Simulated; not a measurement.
# AgF (model cell, started as NiAs type): highest optical mode at the zone centre (no LO-TO term) against biaxial strain, fitted and tested on a withheld row

System: AgF (model cell, started as NiAs type), 2 Ag and 2 F in the cell. From the study “AgF (model cell, started as NiAs type) under biaxial strain”.

Method: DFT PBEsol, scalar-relativistic, plane waves, PAW. Settings shared by all rows: cutoff 420 eV, 15×15×6 k-mesh, Methfessel-Paxton occupations, smearing width 0.15 eV. An optical mode within 15 cm⁻¹ of zero is at the mercy of small errors in the force constants, and even its sign is uncertain. The starting cell was built on a prototype and not taken from a measurement, so the phase need not exist.

The table, with one value held back (times on 8 threads of Arm Neoverse N1, shared host):

```csv
biaxial strain (%),highest optical mode at the zone centre (no LO-TO term) (cm⁻¹),time
-4,337.91,2.3 min
-2,325.72,2.3 min
0,?,2.5 min
2,301.96,2.6 min
4,290.72,2.3 min
```

Q: Fit the rows given and predict the highest optical mode at the zone centre (no LO-TO term) at biaxial strain = 0 %.

**Law.** A mode that keeps its pattern shifts smoothly with strain, linearly at first; a parabola holds the slope and its change. In symbols, ω = c0 + c1 x + c2 x², x in %, with highest optical mode at the zone centre (no LO-TO term) in cm⁻¹.

**Fit.** Least squares on 4 rows gives c0 = 313.682, c1 = -5.907 and c2 = 0.039583.

```csv
biaxial strain (%),computed,fit,computed − fit
-4,337.91,337.943,-0.033
-2,325.72,325.654,0.066
2,301.96,302.026,-0.066
4,290.72,290.687,0.033
```

At zero strain the mode shifts by -5.91 cm⁻¹, or -1.88 %, for each percent of strain.

**Prediction.** At biaxial strain = 0 % the law predicts 313.682 cm⁻¹. The computed value is 313.61 cm⁻¹, 0.072 below the prediction (under 0.1 % of it). The row lies between fitted rows, so this is an interpolation.

[Logs are printed without paths, hosts, clocks, repeated set-up lines and the standing remarks that a program may print on its own settings, such as how far it seeks lower states.]

[Hosts, paths, dates, database ids (printed as entryN), source tags and the programs' standing remarks are cut or masked in the printed files.]
